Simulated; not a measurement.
## The perfect armchair TaS2 nanoribbon (N = 5, bare edges)

Aim: is the armchair TaS2 nanoribbon (N = 5, bare edges) a metal or a semiconductor?

Calculated with an electronic-structure code; DFT PBE, plane waves, PAW; relaxation of a wire's period, in the first sound run; inputs show where later runs differ.

## (1) The starting structure

The cell holds 15 atoms: 5 Ta and 10 S. Its edges and angles: a = 13.680 Å, b = 10.140 Å, c = 5.785 Å, α = 90.0°, β = 90.0°, γ = 90.0°. Vacuum lies along a and b. The structure's axis is c.

Coordinates:

```cif
data_structure
_symmetry_space_group_name_H-M 'P 1'
_symmetry_Int_Tables_number 1
_cell_length_a 13.6800
_cell_length_b 10.1400
_cell_length_c 5.7850
_cell_angle_alpha 90.000
_cell_angle_beta 90.000
_cell_angle_gamma 90.000
_cell_volume 802.47
loop_
_atom_site_label
_atom_site_type_symbol
_atom_site_fract_x
_atom_site_fract_y
_atom_site_fract_z
_atom_site_occupancy
Ta1 Ta 0.25585 0.50000 0.00000 1
Ta2 Ta 0.50000 0.50000 0.00000 1
Ta3 Ta 0.74415 0.50000 0.00000 1
S4 S 0.25585 0.65483 0.33333 1
S5 S 0.25585 0.34517 0.33333 1
S6 S 0.50000 0.65483 0.33333 1
S7 S 0.50000 0.34517 0.33333 1
S8 S 0.74415 0.65483 0.33333 1
S9 S 0.74415 0.34517 0.33333 1
Ta10 Ta 0.37792 0.50000 0.50000 1
Ta11 Ta 0.62208 0.50000 0.50000 1
S12 S 0.37792 0.65483 0.83333 1
S13 S 0.37792 0.34517 0.83333 1
S14 S 0.62208 0.65483 0.83333 1
S15 S 0.62208 0.34517 0.83333 1
```

## (2) Relaxation of atoms and period

Band widths follow the bond lengths, so the wire is relaxed first. The atoms and the third cell vector are free; the box across stays fixed as vacuum. Moments are seeded so that a magnetic state can form if it lies lower. A Fermi-Dirac smearing is set since the result may be a metal. The pressure printed is a third of the stress's trace over the whole box, vacuum included; only the stress along the axis is relaxed.

Contents of input.yaml:

```yaml
crystal:
  lattice:
    - [13.68, 0.0, 0.0]
    - [0.0, 10.14, 0.0]
    - [0.0, 0.0, 5.7850496973]
  atoms:
    - { symbol: Ta, position: [0.255847953, 0.5, 0.0], spin: 0.3 }
    - { symbol: Ta, position: [0.5, 0.5, 0.0] }
    - { symbol: Ta, position: [0.744152047, 0.5, 0.0], spin: 0.3 }
    - { symbol: S, position: [0.255847953, 0.654832347, 0.333333333] }
    - { symbol: S, position: [0.255847953, 0.345167653, 0.333333333] }
    - { symbol: S, position: [0.5, 0.654832347, 0.333333333] }
    - { symbol: S, position: [0.5, 0.345167653, 0.333333333] }
    - { symbol: S, position: [0.744152047, 0.654832347, 0.333333333] }
    - { symbol: S, position: [0.744152047, 0.345167653, 0.333333333] }
    - { symbol: Ta, position: [0.377923977, 0.5, 0.5] }
    - { symbol: Ta, position: [0.622076023, 0.5, 0.5] }
    - { symbol: S, position: [0.377923977, 0.654832347, 0.833333333] }
    - { symbol: S, position: [0.377923977, 0.345167653, 0.833333333] }
    - { symbol: S, position: [0.622076023, 0.654832347, 0.833333333] }
    - { symbol: S, position: [0.622076023, 0.345167653, 0.833333333] }
magnetization:
  spin_polarized: true
kpoints:
  mp_grid: { grid: [1, 1, 14] }
scf:
  occupations: { method: fermi_dirac, width: 0.05 }
hamiltonian:
  xc: pbe
relax:
  cell: { fix: [a, b, alpha, beta, gamma] }
  max_steps: 60
```

The run is started by

```sh
dft run input.yaml --threads 4 --pin off --max-ram 16384MiB --backend cpu --events-out ev --progress --plain --runs-dir out
```

Numbers of over 12 decimals in the logs are rounded to 6 here.

What it wrote:

```text
Engine: dft, aarch64-unknown-linux-gnu
Pseudopotentials: kind: paw
Pseudopotential: Ta, paw, valence charge 13, recommended cutoff 420 eV (normal), Ta.paw
Pseudopotential: S, paw, valence charge 6, recommended cutoff 420 eV (normal), S.paw
Functional definition: PBE
  parameter kappa = 0.804
  parameter beta = 0.066725
  exchange = pbe_x(kappa = kappa, mu = beta*pi^2/3)
  correlation = pbe_c(beta = beta)
Crystal: 15 atoms, lattice volume = 802.474 Å³
Basis set: ecut = 420 eV, 15683 PW (Γ), exchange–correlation on 192×144×80 points (8 copies of the dense FFT grid, shifted against one another)
Bands: 78, of which v1, the nominal top of the filled ones, is band 63 counted from 1 (62 counted from 0)
Symmetry: 4 space group operations
Space group: Pmm2 (ITA 25), of the structure as read, at distance tolerance 9.3e-5 Å
Magnetic group: BNS 25.57 (UNI 155), of the structure as read, at distance tolerance 9.3e-5 Å
k-points: 8 of 14 (time reversal used)
Non-local potential: Ta, projectors of the file, l = 0: 3, l = 1: 2, l = 2: 2, l = 3: 1
Non-local potential: S, projectors of the file, l = 0: 2, l = 1: 2, l = 2: 2
PAW form: soft (Blöchl's): semilocal exchange-correlation on the pseudo side does not see the compensation charge
PAW one-centre angular grid: Ta, 590 points (default); XC on 64 Gauss nodes
PAW one-centre angular grid: S, 110 points (default); XC on 64 Gauss nodes
Initial density: superposition of atomic densities (neutral atoms: chi_scale 0, normalization atom)
Starting moments: Σ|m| = 0.6 μB on 2 of 15 sites
Initial wavefunctions: pseudopotential atomic-orbital guess
Functional: x = pbe(κ = 0.804, μ = 0.219515), c = pbe(β = 0.066725)
SCF iter   1: F=—  HF=-58696.530188 eV  |F-HF|=—  |Δ(HF+E_count)|=         —  Δρ=1.88e-2 (↑1.88e-2 ↓1.78e-2)  dr2=2.78e1  dr2_m=1.17e-2  M=0.144 μB ∫|m|=0.331 μB  β_m=0.30  ethr=3.10e-3  ⟨swp⟩=9.0  Hψ=5654  notcnv=0  defer=3
Mixer restart at iter 1: flushing history
preconditioner: auto → LDOS  [metal: Δε(μ)=0.057 eV  Ē_g=7.892 eV  σ=0.050 eV  W_gap=0.27  n_scr=108 (ndim 8)  ℏωp=12.1 eV  f_vac=0.514  D(μ)=4.50/eV (n_scr^D=10)]
spin=Collinear: LDOS preconditioning applied to the charge; magnetization (m = ρ↑ − ρ↓) channel mixes plain (no charge-response kernel on spin).
SCF iter   2: F=—  HF=-58691.341927 eV  |F-HF|=—  |Δ(HF+E_count)|=    5.19e0  Δρ=9.98e-3 (↑9.98e-3 ↓9.64e-3)  dr2=5.40e0  dr2_m=4.78e-3  M=0.158 μB ∫|m|=0.358 μB  β_m=0.41  ethr=3.10e-3  ⟨swp⟩=3.7  Hψ=2401  notcnv=0  defer=112
SCF iter   3: F=—  HF=-58690.282273 eV  |F-HF|=—  |Δ(HF+E_count)|=    1.06e0  Δρ=4.23e-3 (↑4.19e-3 ↓4.23e-3)  dr2=3.86e-1  dr2_m=1.50e-3  M=0.111 μB ∫|m|=0.358 μB  β_m=0.58  ethr=3.10e-3  ⟨swp⟩=3.0  Hψ=2013  notcnv=0  defer=112
SCF iter   4: F=—  HF=-58690.370004 eV  |F-HF|=—  |Δ(HF+E_count)|=   8.77e-2  Δρ=1.55e-3 (↑1.55e-3 ↓1.37e-3)  dr2=1.23e-1  dr2_m=4.54e-4  M=0.064 μB ∫|m|=0.301 μB  β_m=0.60  ethr=3.09e-4  ⟨swp⟩=5.0  Hψ=2808  notcnv=0  defer=44
SCF iter   5: F=—  HF=-58690.361835 eV  |F-HF|=—  |Δ(HF+E_count)|=         —  Δρ=4.21e-4 (↑4.21e-4 ↓3.84e-4)  dr2=3.57e-3  dr2_m=4.11e-4  M=0.021 μB ∫|m|=0.237 μB  β_m=0.60  ethr=9.84e-5  ⟨swp⟩=2.1  Hψ=1803  notcnv=0  defer=44
SCF iter   6: F=—  HF=-58690.362502 eV  |F-HF|=—  |Δ(HF+E_count)|=   6.68e-4  Δρ=2.22e-4 (↑1.90e-4 ↓2.22e-4)  dr2=8.69e-4  dr2_m=1.46e-4  M=0.010 μB ∫|m|=0.213 μB  β_m=0.77  ethr=2.86e-6  ⟨swp⟩=2.0  Hψ=1911  notcnv=0  defer=44
SCF iter   7: F=—  HF=-58690.362825 eV  |F-HF|=—  |Δ(HF+E_count)|=   3.23e-4  Δρ=8.66e-5 (↑8.66e-5 ↓8.60e-5)  dr2=3.28e-4  dr2_m=3.21e-5  M=-0.000 μB ∫|m|=0.182 μB  β_m=0.73  ethr=6.95e-7  ⟨swp⟩=2.0  Hψ=1793  notcnv=0  defer=44
SCF iter   8: F=—  HF=-58690.362845 eV  |F-HF|=—  |Δ(HF+E_count)|=   2.04e-5  Δρ=6.73e-5 (↑6.73e-5 ↓3.42e-5)  dr2=4.84e-5  dr2_m=1.50e-5  M=-0.005 μB ∫|m|=0.165 μB  β_m=0.87  ethr=2.62e-7  ⟨swp⟩=2.0  Hψ=1777  notcnv=0  defer=44
SCF iter   9: F=—  HF=-58690.362900 eV  |F-HF|=—  |Δ(HF+E_count)|=   5.51e-5  Δρ=4.02e-5 (↑4.02e-5 ↓3.09e-5)  dr2=1.40e-5  dr2_m=8.25e-6  M=-0.008 μB ∫|m|=0.143 μB  β_m=0.93  ethr=3.87e-8  ⟨swp⟩=2.5  Hψ=2213  notcnv=0  defer=44
SCF iter  10: F=—  HF=-58690.362943 eV  |F-HF|=—  |Δ(HF+E_count)|=   4.31e-5  Δρ=2.84e-5 (↑2.79e-5 ↓2.84e-5)  dr2=1.34e-5  dr2_m=5.00e-6  M=-0.009 μB ∫|m|=0.119 μB  β_m=0.97  ethr=1.12e-8  ⟨swp⟩=3.0  Hψ=2328  notcnv=0  defer=44
SCF iter  11: F=—  HF=-58690.362968 eV  |F-HF|=—  |Δ(HF+E_count)|=   2.50e-5  Δρ=2.85e-5 (↑2.85e-5 ↓1.97e-5)  dr2=8.40e-6  dr2_m=3.58e-6  M=-0.008 μB ∫|m|=0.102 μB  β_m=0.54  ethr=1.07e-8  ⟨swp⟩=3.0  Hψ=2236  notcnv=0  defer=44
SCF iter  12: F=—  HF=-58690.362995 eV  |F-HF|=—  |Δ(HF+E_count)|=   2.66e-5  Δρ=1.85e-5 (↑1.85e-5 ↓1.68e-5)  dr2=2.04e-6  dr2_m=2.14e-6  M=-0.007 μB ∫|m|=0.077 μB  β_m=0.77  ethr=6.72e-9  ⟨swp⟩=3.0  Hψ=2339  notcnv=0  defer=44
SCF iter  13: F=—  HF=-58690.363022 eV  |F-HF|=—  |Δ(HF+E_count)|=   2.76e-5  Δρ=1.16e-5 (↑1.12e-5 ↓1.16e-5)  dr2=2.66e-7  dr2_m=8.99e-7  M=-0.005 μB ∫|m|=0.039 μB  β_m=0.90  ethr=1.63e-9  ⟨swp⟩=4.0  Hψ=3216  notcnv=0  defer=44
SCF iter  14: F=—  HF=-58690.363030 eV  |F-HF|=—  |Δ(HF+E_count)|=   7.86e-6  Δρ=8.09e-6 (↑7.59e-6 ↓8.09e-6)  dr2=3.29e-7  dr2_m=4.28e-7  M=-0.003 μB ∫|m|=0.022 μB  β_m=0.95  ethr=2.13e-10  ⟨swp⟩=4.0  Hψ=3238  notcnv=0  defer=44
SCF iter  15: F=—  HF=-58690.363034 eV  |F-HF|=—  |Δ(HF+E_count)|=   3.87e-6  Δρ=4.47e-6 (↑4.36e-6 ↓4.47e-6)  dr2=3.89e-7  dr2_m=1.07e-7  M=-0.001 μB ∫|m|=0.008 μB  β_m=0.89  ethr=2.13e-10  ⟨swp⟩=4.0  Hψ=3234  notcnv=0  defer=44
SCF iter  16: F=—  HF=-58690.363035 eV  |F-HF|=—  |Δ(HF+E_count)|=   5.19e-7  Δρ=2.30e-6 (↑2.02e-6 ↓2.30e-6)  dr2=7.05e-8  dr2_m=2.85e-8  M=0.000 μB ∫|m|=0.003 μB  β_m=0.95  ethr=2.13e-10  ⟨swp⟩=3.0  Hψ=2790  notcnv=0  defer=44
SCF iter  17: F=—  HF=-58690.363035 eV  |F-HF|=—  |Δ(HF+E_count)|=   1.32e-7  Δρ=1.04e-6 (↑1.04e-6 ↓8.56e-7)  dr2=3.50e-8  dr2_m=3.76e-9  M=0.000 μB ∫|m|=0.001 μB  β_m=0.83  ethr=5.64e-11  ⟨swp⟩=3.0  Hψ=2443  notcnv=0  defer=44
SCF iter  18: F=—  HF=-58690.363035 eV  |F-HF|=—  |Δ(HF+E_count)|=   3.24e-9  Δρ=6.83e-7 (↑6.83e-7 ↓6.34e-7)  dr2=1.03e-8  dr2_m=2.21e-9  M=0.000 μB ∫|m|=0.001 μB  β_m=0.76  ethr=2.80e-11  ⟨swp⟩=2.0  Hψ=2008  notcnv=0  defer=44
SCF iter  19: F=—  HF=-58690.363035 eV  |F-HF|=—  |Δ(HF+E_count)|=   5.62e-9  Δρ=3.89e-7 (↑3.89e-7 ↓3.88e-7)  dr2=1.42e-9  dr2_m=1.01e-9  M=0.000 μB ∫|m|=0.000 μB  β_m=0.85  ethr=8.28e-12  ⟨swp⟩=3.0  Hψ=2230  notcnv=0  defer=44
[...]
Initial wavefunctions: pseudopotential atomic-orbital guess (no wavefunctions were taken with the density)
iter 1 solved again at ethr=1.91e-6 eV; its pass at ethr=3.10e-3 eV (dr2=2.38e-3 eV) is discarded
SCF iter   1: F=—  HF=-58692.737148 eV  |F-HF|=—  |Δ(HF+E_count)|=         —  Δρ=1.73e-6 (↑1.73e-6 ↓1.73e-6)  dr2=3.34e-8  dr2_m=7.48e-13  M=-0.000 μB ∫|m|=0.000 μB  β_m=0.65  ethr=1.91e-6  ⟨swp⟩=3.9  Hψ=8900  notcnv=0
eigensolver tolerance schedule: the retry pair's looser diagonalisation over-reported the residual by 71297.40 of it (diagonalisation noise at an unbounded share of the residual, at the tolerance the schedule requests for it); recorded, not acted on — ethr = c·dr2/N_el stays at c = 1.0e-1
spin=Collinear: LDOS preconditioning applied to the charge; magnetization (m = ρ↑ − ρ↓) channel mixes plain (no charge-response kernel on spin).
SCF iter   2: F=—  HF=-58692.737161 eV  |F-HF|=—  |Δ(HF+E_count)|=   1.24e-5  Δρ=8.95e-7 (↑8.95e-7 ↓8.95e-7)  dr2=2.38e-8  dr2_m=2.69e-13  M=-0.000 μB ∫|m|=0.000 μB  β_m=0.36  ethr=2.67e-11  ⟨swp⟩=5.2  Hψ=4278  notcnv=0
SCF iter   3: F=—  HF=-58692.737160 eV  |F-HF|=—  |Δ(HF+E_count)|=   3.97e-7  Δρ=7.47e-7 (↑7.47e-7 ↓7.46e-7)  dr2=1.02e-8  dr2_m=2.68e-13  M=-0.000 μB ∫|m|=0.000 μB  β_m=0.68  ethr=1.90e-11  ⟨swp⟩=2.0  Hψ=1753  notcnv=0
SCF iter   4: F=—  HF=-58692.737167 eV  |F-HF|=—  |Δ(HF+E_count)|=   6.69e-6  Δρ=3.11e-7 (↑3.11e-7 ↓3.10e-7)  dr2=2.07e-9  dr2_m=1.34e-13  M=-0.000 μB ∫|m|=0.000 μB  β_m=0.71  ethr=8.13e-12  ⟨swp⟩=3.2  Hψ=2468  notcnv=0
SCF iter   5: F=—  HF=-58692.737167 eV  |F-HF|=—  |Δ(HF+E_count)|=   4.69e-7  Δρ=2.93e-7 (↑2.93e-7 ↓2.93e-7)  dr2=2.52e-9  dr2_m=5.81e-14  M=-0.000 μB ∫|m|=0.000 μB  β_m=0.81  ethr=1.66e-12  ⟨swp⟩=3.0  Hψ=2680  notcnv=0
SCF iter   6: F=—  HF=-58692.737167 eV  |F-HF|=—  |Δ(HF+E_count)|=   1.66e-8  Δρ=1.66e-7 (↑1.66e-7 ↓1.66e-7)  dr2=9.58e-10  dr2_m=2.91e-14  M=-0.000 μB ∫|m|=0.000 μB  β_m=0.90  ethr=1.66e-12  ⟨swp⟩=2.0  Hψ=1752  notcnv=0
SCF iter   7: F=-58692.737167 eV  HF=-58692.737167 eV  |F-HF|=8.22e-10  |Δ(HF+E_count)|=   4.63e-8  Δρ=6.64e-8 (↑6.63e-8 ↓6.64e-8)  dr2=1.34e-10  dr2_m=1.53e-14  M=-0.000 μB ∫|m|=0.000 μB  ethr=1.00e-12  ⟨swp⟩=3.0  Hψ=4788  notcnv=0
the starting moments were not kept: the SCF closed with an absolute magnetisation of 1.8e-6 μB, where they sum to 0.6 μB in size (2 sites). That is at most 0.1 of that sum. Measured as dr2_m measures the in/out step, that magnetisation stands 1.2e-13 eV from none, at or under the dr2_threshold of 1.5e-10 eV: it is no larger than a step whose dr2_m would equal this threshold.
SCF 8 converged in 7 iterations: F = -58692.737167 eV  dr2 = 1.34e-10
relax step   8: F+E_penalty+E_count = -58692.73716743 eV  Δ(F+E_penalty+E_count) = -1.343e-5 eV  max|allowed force component| = 8.986e-3 eV/Å  Δτ_max = 0.0000 Å  P = +0.019 GPa  Ω = 802.667 Å³  fix = [a, b, alpha, beta, gamma]  reactions: a +0.005, b +0.061 GPa  stress off target by 8.87e-3 GPa on what of the cell is left free  SCF on the basis re-selected at this cell (its energy is not comparable with the rows above)  (7 SCF iters)
basis re-selected at this cell: Δ(F+E_penalty+E_count) = -1.343e-5 eV, ΔP = +0.001 GPa vs the last step (what re-selecting the basis moved, of the pressure what is left beyond the Pulay correction that the steps carried, after the strain that the cell walked since its last selection, with what the two solves' SCF thresholds leave and, on support functions, any second-order correction that the steps lacked; it is no m [...]
SCF converged after 7 iterations
Magnetization: -0.0000 μB (62.5000 up, 62.5000 down)
Absolute magnetization: 0.0000 μB (∫|ρ↑−ρ↓|, with the PAW one-centre terms)
Spin contamination: 0.0000 ħ² per cell (⟨S²⟩ above its minimum at these occupations)
Per-site moments (μB) at R_I (Å): [(-4.880845656748965e-8, 0.952119), (-1.1254783655199616e-7, 1.008357), (-4.8808456620504106e-8, 0.952119), (-2.4360082447203066e-8, 0.952119), (-2.4360082333334385e-8, 0.952119), (1.638001882144605e-8, 1.008357), (1.6380018829976034e-8, 1.008357), (-2.436008244042494e-8, 0.952119), (-2.436008233512449e-8, 0.952119), (-2.1090966632903078e-7, 1.018507), (-2.1090966630971263e-7, 1.018507), (-9.441304828248987e-9, 1.021044), (-9.441304737558678e-9, 1.021044), (-9.441304783202092e-9, 1.021044), (-9.441304746707001e-9, 1.021044)]
Free energy (F): -58692.737167 eV
Harris-Foulkes:  -58692.737167 eV  (|F-HF|=8.22e-10)
Internal energy: -58692.693755 eV  (E = F + TS)
E sigma→0 (E₀):  -58692.715461 eV
Entropy (-TS):   -0.043412 eV (-2.894 meV/atom)
Fermi energy:    0.133349 eV
--- Per-component energies (eV) ---
  E_band       = -2139.844524
  E_kinetic    = 2888.415697
  E_local      = -28265.429406  (includes V_loc(G=0)·N_el)
  E_nonlocal   = 357.540783
  E_hartree    = 12690.385725
  E_xc         = -2058.426826
  E_vxc        = -1887.234406  (∫ρ·V_xc dr)
  E_paw        = -47985.518657  (= ΣΔE_a)
  E_vpaw       = -613.910164  (= ΣTr[D̂ρ^β])
  E_aug_tail   = 0.000784  (compensation charges beyond the density's cutoff)
  E_ewald      = 3680.338144
  E_smearing   = -0.043412  (= −TS)
  E_closure    = -0.000000  (closes the sum)
  Σ components = -58692.737167   (vs F -58692.737167, Δ=0.00e0)
--- Forces (eV/Å), atoms counted from 1 ---
  atom   1  Ta     0.00584599     0.00000000    -0.00354437
  atom   2  Ta    -0.00000000    -0.00000000     0.00179031
  atom   3  Ta    -0.00584599     0.00000000    -0.00354437
  atom   4  S     -0.00650794    -0.00003912     0.00009760
  atom   5  S     -0.00650794     0.00003912     0.00009760
  atom   6  S     -0.00000000    -0.00496021     0.00161139
  atom   7  S      0.00000000     0.00496021     0.00161139
  atom   8  S      0.00650794    -0.00003912     0.00009760
  atom   9  S      0.00650794     0.00003912     0.00009760
  atom  10  Ta     0.00898615    -0.00000000     0.00838401
  atom  11  Ta    -0.00898615    -0.00000000     0.00838401
  atom  12  S     -0.00002895    -0.00179106    -0.00377228
  atom  13  S     -0.00002895     0.00179106    -0.00377228
  atom  14  S      0.00002895    -0.00179106    -0.00377228
  atom  15  S      0.00002895     0.00179106    -0.00377228
  max |Σ_I F_I| component: 6.39e-6 eV/Å
--- Stress (GPa, compression-positive) ---
        0.005104       0.000000      -0.000000
        0.000000       0.061276       0.000000
       -0.000000       0.000000      -0.008872
  P = ⅓ Tr σ = 0.0192 GPa (0.192 kbar)
--- Relaxed structure (7 steps of the walk, 7 accepted, 1 SCFs on fresh bases) ---
  F+E_penalty+E_count = -58692.73716743 eV   max|allowed force component| = 8.986e-3 eV/Å   (the final SCF, on the basis selected at the relaxed cell)
  cell:  # Å, volume = 802.6674 Å³
    - [13.68, 0, 0]
    - [0, 10.14, 0]
    - [0, 0, 5.786441]
  atoms:
    - { symbol: Ta, position: [0.276635, 0.5, 0.057213] }
    - { symbol: Ta, position: [0.500000, 0.5, 0.00741868] }
    - { symbol: Ta, position: [0.723365, 0.5, 0.057213] }
    - { symbol: S, position: [0.260284, 0.668919, 0.321787] }
    - { symbol: S, position: [0.260284, 0.331081, 0.321787] }
    - { symbol: S, position: [0.500000, 0.654132, 0.332249] }
    - { symbol: S, position: [0.500000, 0.345868, 0.332249] }
    - { symbol: S, position: [0.739716, 0.668919, 0.321787] }
    - { symbol: S, position: [0.739716, 0.331081, 0.321787] }
    - { symbol: Ta, position: [0.376225, 0.5, 0.485541] }
    - { symbol: Ta, position: [0.623775, 0.5, 0.485541] }
    - { symbol: S, position: [0.375513, 0.654293, 0.822189] }
    - { symbol: S, position: [0.375513, 0.345707, 0.822189] }
    - { symbol: S, position: [0.624487, 0.654293, 0.822189] }
    - { symbol: S, position: [0.624487, 0.345707, 0.822189] }
```

Wall time 3.6 min (4 threads of Arm Neoverse V2, shared host); peak memory 1.9 GiB.

Relaxation path:

| step | energy less that of the first step (eV) | largest force component (eV/Å) | pressure (GPa) | volume (Å³) |
| --- | --- | --- | --- | --- |
| 1 | 0.0000 | 2.8606 | -1.95 | 802.47 |
| 2 | -1.6239 | 1.7911 | -0.34 | 795.72 |
| 3 | -2.2774 | 0.7909 | 0.38 | 792.52 |
| 4 | -2.3465 | 0.3280 | 0.14 | 799.94 |
| 5 | -2.3691 | 0.1469 | -0.09 | 804.12 |
| 6 | -2.3740 | 0.0221 | 0.02 | 802.06 |
| 7 | -2.3741 | 0.0090 | 0.02 | 802.67 |
| 8* | -2.3741 | 0.0090 | 0.02 | 802.67 |

Relaxation steps marked * repeat the geometry before them on a plane-wave basis chosen anew for their cell, so energy and pressure can jump there.

The run keeps the 4 symmetry operations that it works with, so distortions that break them were not tested.

| cell as run | before | after | change |
| --- | --- | --- | --- |
| c (Å) | 5.785 | 5.786 | +0.0 % |

The atoms that moved most (Å, along periodic axes as changes of fractional coordinates times the final cell, across vacuum about the mean position):

| atom | dx | dy | dz | length |
| --- | --- | --- | --- | --- |
| Ta3 | -0.284 | 0.000 | 0.331 | 0.436 |
| Ta1 | 0.284 | 0.000 | 0.331 | 0.436 |
| S5 | 0.061 | -0.143 | -0.067 | 0.169 |
| S9 | -0.061 | -0.143 | -0.067 | 0.169 |
| S4 | 0.061 | 0.143 | -0.067 | 0.169 |
| S8 | -0.061 | 0.143 | -0.067 | 0.169 |
| Ta10 | -0.023 | 0.000 | -0.084 | 0.087 |
| Ta11 | 0.023 | 0.000 | -0.084 | 0.087 |

This step gave:

```
energy at zero smearing    : -58692.7155 eV
cell length along the wire : 5.786 Å
```

The cell's length comes to 5.786 Å with no moment.

(Part 1 of 4 ends here.)

[Logs are printed without paths, hosts, clocks, repeated set-up lines and the standing remarks that a program may print on its own settings, such as how far it seeks lower states.]

[Hosts, paths, dates, database ids (printed as entryN), source tags and the programs' standing remarks are cut or masked in the printed files.]
